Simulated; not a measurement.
# Simulated STM of Rh(100)-c(2x2)-H, hollow site, part 3 of 3

Wanted: filled- and empty-state images of Rh(100)-c(2x2)-H, hollow site.

Plane-wave DFT, PBE, built-in PAW (the session's first sound run).

So far. Step 2 (Relaxation): The work function of the upper face is 5.26 eV. Step 3 (Images and spectra): Over the biases and setpoints the corrugation runs from 0.067 to 0.16 Å.

## Step 4: The same run with other settings

Level of this step: plane-wave DFT, PBE, built-in PAW; Tersoff-Hamann images.

A run with a changed input: it repeats the earlier run that gave the images with kpoints.mp_grid.grid from [16, 16, 1] to [4, 4, 1]; its output block differs too.

Contents of input.yaml:

```yaml
crystal:
  lattice:
    - [3.8, 0.0, 0.0]
    - [0.0, 3.8, 0.0]
    - [0.0, 0.0, 23.2]
  atoms:
    - { symbol: Rh, position: [0.0, 0.5, 0.3663793103] }
    - { symbol: Rh, position: [0.5, 0.0, 0.3663793103] }
    - { symbol: Rh, position: [0.0, 0.0, 0.4482758621] }
    - { symbol: Rh, position: [0.5, 0.5, 0.4482758621] }
    - { symbol: Rh, position: [0.0, 0.5, 0.5315124011] }
    - { symbol: Rh, position: [0.5, 0.0, 0.5314710012] }
    - { symbol: Rh, position: [0.0, 0.0, 0.61335962] }
    - { symbol: Rh, position: [0.5, 0.5, 0.61335962] }
    - { symbol: H, position: [0.5, 0.0, 0.639253973] }
kpoints:
  mp_grid: { grid: [4, 4, 1] }
hamiltonian:
  xc: pbe
scf:
  occupations: { method: fermi_dirac, width: 0.05 }
  convergence: { dr2_threshold: 1.0e-09 }
  n_extra_bands: 20
efield:
  axis: 3
  dipole_correction: true
  ramp_position: 0.97
  ramp_width: 0.06
output:
  band_densities: [{ e_range: [-0.5, 0] }, { e_range: [0, 0.5] }]
  write_potential: true
  write_density: true
  volumetric_format: npy
basis:
  ecutwfc: "600 eV"
```

Launch:

```console
$ dft run input.yaml --threads 4 --pin off --max-ram 6144MiB --backend cpu --events-out ev --progress --plain --runs-dir out
```

Numbers of over 12 decimals in the logs are rounded to 6 here.

Log:

```text
[...]
Crystal: 9 atoms, lattice volume = 335.008 Å³
Basis set: ecut = 600 eV, 11149 PW (Γ)
Bands: 89, of which v1, the nominal top of the filled ones, is band 69 counted from 1 (68 counted from 0)
Symmetry: 8 space group operations
[...]
k-points: 6 of 16
[...]
SCF iter   1: F=—  HF=-51235.253775 eV  |F-HF|=—  |Δ(HF+E_count)|=         —  Δρ=1.14e-2  dr2=2.88e0  ethr=1.77e-3  p=-0.002 e·Å  D=-1.32e-3 V/Å  ΔV_dip=0.03 eV  dr2_dipole=6.19e-1  V_vac-E_F(+/−)=4.71/4.68 eV  ⟨swp⟩=8.3  Hψ=2424  notcnv=0  defer=14
[...]
SCF iter  12: F=-51235.202117 eV  HF=-51235.202117 eV  |F-HF|=1.37e-9  |Δ(HF+E_count)|=   4.16e-9  Δρ=3.05e-7  dr2=4.36e-10  ethr=1.00e-12  p=-0.015 e·Å  D=-8.29e-3 V/Å  ΔV_dip=0.19 eV  dr2_dipole=8.00e-13  V_vac-E_F(+/−)=5.24/5.05 eV  ⟨swp⟩=16.3  Hψ=2118  notcnv=0
SCF 1 converged in 12 iterations: F = -51235.202117 eV  dr2 = 4.36e-10
[...]
SCF converged after 12 iterations
Free energy (F): -51235.202117 eV
[...]
Internal energy: -51235.095805 eV  (E = F + TS)
E sigma→0 (E₀):  -51235.148961 eV
Entropy (-TS):   -0.106312 eV (-11.812 meV/atom)
Fermi energy:    3.967878 eV
Dipole field:    D = -0.008288 V/Å  (p = -0.015345 e·Å, saw-weighted, corrected)
Work function:   Φ+ = 5.2393 eV   Φ− = 5.0470 eV
[...]
--- Band table (eV; the first three rows and the last of 6) ---
  k-point 0: bands = [... 65 lower, 4.1213, 4.2120, 4.3725, 4.4168, 4.5888, 4.6853, 4.6853, 4.9335, ... 16 higher]
  k-point 1: bands = [... 65 lower, 3.6947, 3.7428, 3.7657, 3.9707, 4.0420, 4.0876, 4.4022, 4.6332, ... 16 higher]
  k-point 2: bands = [... 65 lower, 2.9423, 3.0096, 3.0343, 3.5401, 3.6095, 3.6944, 3.7440, 4.5238, ... 16 higher]
  k-point 5: bands = [... 65 lower, 3.6825, 3.7179, 3.7334, 4.3352, 4.3919, 4.3919, 4.3971, 4.5964, ... 16 higher]
--- Band densities, each state counted as filled ---
  window                                       electrons  max residual (eV)  cut levels
  e_range: [-0.5, 0]                            8.000000             3.2e-6           0
  e_range: [0, 0.5]                             6.000000             3.1e-5           0
```

Run time: 10 s. Hardware: 4 threads of Arm Neoverse V1, shared host; peak memory 1.2 GiB; 39 s of CPU time.

```csv
quantity,this run,earlier run,difference
"work function, upper face (eV)",5.239,5.258,-0.018
"work function, lower face (eV)",5.047,5.104,-0.057
dipole along the normal (e·Å),-0.01534,-0.01228,-0.0031
decay constant at -0.5 V (Å⁻¹),1.325,1.305,0.020
"corrugation at -0.5 V, setpoint from 3.5 Å (Å)",0.1251,0.1067,0.018
decay constant at +0.5 V (Å⁻¹),1.122,1.215,-0.093
"corrugation at +0.5 V, setpoint from 3.5 Å (Å)",0.06761,0.06688,7.4e-4
```

What moves beyond 0.01 in its unit (for the dipole 0.5 % and 5e-5 e·Å, for corrugations under 0.1 Å a tenth of their size): dipole along the normal (-0.00307 e·Å), decay constant at +0.5 V (-0.0931 Å⁻¹), work function, lower face (-0.0568 eV), decay constant at -0.5 V (+0.0203 Å⁻¹) and corrugation at -0.5 V, setpoint from 3.5 Å (+0.0184 Å), among others.

The change shows in the results, which are not taken further.

## Step 5: A changed input

An input spoilt on purpose, to show how the run answers: it repeats the earlier run that gave the images with crystal.atoms[1].position from [0.5, 0.0, 0.3663793103] to [0.0, 0.0, 0.61335962], and scf.max_iter set to 50; its output block differs too.

Changes to input.yaml since step 4:

```diff
@@ -7,3 +7,3 @@
     - { symbol: Rh, position: [0.0, 0.5, 0.3663793103] }
-    - { symbol: Rh, position: [0.5, 0.0, 0.3663793103] }
+    - { symbol: Rh, position: [0.0, 0.0, 0.61335962] }
     - { symbol: Rh, position: [0.0, 0.0, 0.4482758621] }
@@ -16,3 +16,3 @@
 kpoints:
-  mp_grid: { grid: [4, 4, 1] }
+  mp_grid: { grid: [16, 16, 1] }
 hamiltonian:
@@ -23,2 +23,3 @@
   n_extra_bands: 20
+  max_iter: 50
 efield:
```

Log:

```text
Error: atoms 1 (Rh) and 6 (Rh) coincide: fractional positions [0.0, 0.0, 0.61335962] and [0.0, 0.0, 0.61335962] are 0.00e0 Å apart, within the symmetry tolerance 1e-5 (fractional) on every axis — remove the duplicate or separate the sites (indices count the expanded atom list at the failing check: the typed cell's during the `space_group:` round-trip, otherwise the final one with `supercell:` and `defects:` applied)
```

Run time: 0.02 s. Hardware: 4 threads; peak memory 0.033 GiB.

The input was rejected at the start.

The program's message: “Error: atoms 1 (Rh) and 6 (Rh) coincide: fractional positions [0.0, 0.0, 0.61335962] and [0.0, 0.0, 0.61335962] are 0.00e0 Å apart, within the symmetry tolerance 1e-5 (fractional) on every axis — remo …”

The fault put into the input: atoms that overlap.

## Step 6: Results

```
work function                                                         : 5.26 eV
filled states, sample bias -0.1 V, setpoint the mean density at 3.5 Å : corrugation 0.16 Å, highest over Rh
filled states, sample bias -0.5 V, setpoint the mean density at 3.5 Å : corrugation 0.11 Å, highest over Rh
filled states, sample bias -1 V, setpoint the mean density at 3.5 Å   : corrugation 0.080 Å, highest over Rh
empty states, sample bias +0.1 V, setpoint the mean density at 3.5 Å  : corrugation 0.11 Å, highest over Rh
empty states, sample bias +0.5 V, setpoint the mean density at 3.5 Å  : corrugation 0.067 Å, highest over Rh
empty states, sample bias +1 V, setpoint the mean density at 3.5 Å    : corrugation 0.067 Å, highest over Rh
```

The bright spots lie over Rh in the filled states and over Rh in the empty states, with corrugations from 0.067 to 0.16 Å. Between 3 and 5 Å the density falls as exp(−2κz) with κ from 1.18 to 1.32 Å⁻¹, so the current drops by a factor of 11 to 14 per ångström. Windows of 0.1 eV or less hold few states of the mesh, so their images are sensitive to sampling. The Tersoff-Hamann model takes an s-wave tip and leaves out forces between tip and sample. The in-plane cell was held at the value typed in, not relaxed. Spin-orbit coupling is left out, which matters for the bands of elements this heavy.

[Logs are printed without paths, hosts, clocks, repeated set-up lines and the standing remarks that a program may print on its own settings, such as how far it seeks lower states.]

[Hosts, paths, dates, database ids (printed as entryN), source tags and the programs' standing remarks are cut or masked in the printed files.]
